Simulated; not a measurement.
Records of electronic-structure calculations.

### Simulated STM of Pd(100)-p(2x2)-Li, bridge site

The cell holds 17 atoms: 16 Pd and 1 Li. Its edges and angles: a = 5.501 Å, b = 5.501 Å, c = 25.185 Å, α = 90.0°, β = 90.0°, γ = 90.0°. Vacuum lies along c.

```
method                                                                : plane-wave DFT, PBE, built-in PAW; Tersoff-Hamann images (and 1 further level or step)
program                                                               : unnamed code
settings of one run                                                   : cutoff 420 eV, 12×12×1 k-mesh, Fermi-Dirac occupations, smearing width 0.05 eV, surface Pd(100)-p(2x2)-Li, bridge site, biases (-0.2, -0.7, -1.5, 0.2, 0.7, 1.5) V, heights (3, 4.5) Å, PAW set soft 2
cost                                                                  : 4 runs, 17 min in all on 4 threads of Arm Neoverse V1, shared host (the runs of this entry)
notes                                                                 : The program’s warnings: xc potential rough in thin density. The in-plane cell was held at the value typed in, not relaxed. Spin-orbit coupling is left out, which matters for the bands of elements this heavy.
work function                                                         : 2.63 eV
filled states, sample bias -0.2 V, setpoint the mean density at 3 Å   : corrugation 0.46 Å, highest over Li
filled states, sample bias -0.2 V, setpoint the mean density at 4.5 Å : corrugation 0.25 Å, highest over Li
filled states, sample bias -0.7 V, setpoint the mean density at 3 Å   : corrugation 0.40 Å, highest over Li
filled states, sample bias -0.7 V, setpoint the mean density at 4.5 Å : corrugation 0.22 Å, highest over Li
filled states, sample bias -1.5 V, setpoint the mean density at 3 Å   : corrugation 0.38 Å, highest over Li
filled states, sample bias -1.5 V, setpoint the mean density at 4.5 Å : corrugation 0.22 Å, highest over Li
empty states, sample bias +0.2 V, setpoint the mean density at 3 Å    : corrugation 0.49 Å, highest over Li
empty states, sample bias +0.2 V, setpoint the mean density at 4.5 Å  : corrugation 0.29 Å, highest over Li
empty states, sample bias +0.7 V, setpoint the mean density at 3 Å    : corrugation 0.58 Å, highest over Li
empty states, sample bias +0.7 V, setpoint the mean density at 4.5 Å  : corrugation 0.30 Å, highest over Li
empty states, sample bias +1.5 V, setpoint the mean density at 3 Å    : corrugation 0.85 Å, highest over Li
empty states, sample bias +1.5 V, setpoint the mean density at 4.5 Å  : corrugation 0.39 Å, highest over Li
```

The bright spots lie over Li in the filled states and over Li in the empty states, with corrugations from 0.22 to 0.85 Å. Between 3 and 5 Å the density falls as exp(−2κz) with κ from 0.64 to 0.93 Å⁻¹, so the current drops by a factor of 3.6 to 6.5 per ångström.

[Logs are printed without paths, hosts, clocks, repeated set-up lines and the standing remarks that a program may print on its own settings, such as how far it seeks lower states.]

[Hosts, paths, dates, database ids (printed as entryN), source tags and the programs' standing remarks are cut or masked in the printed files.]
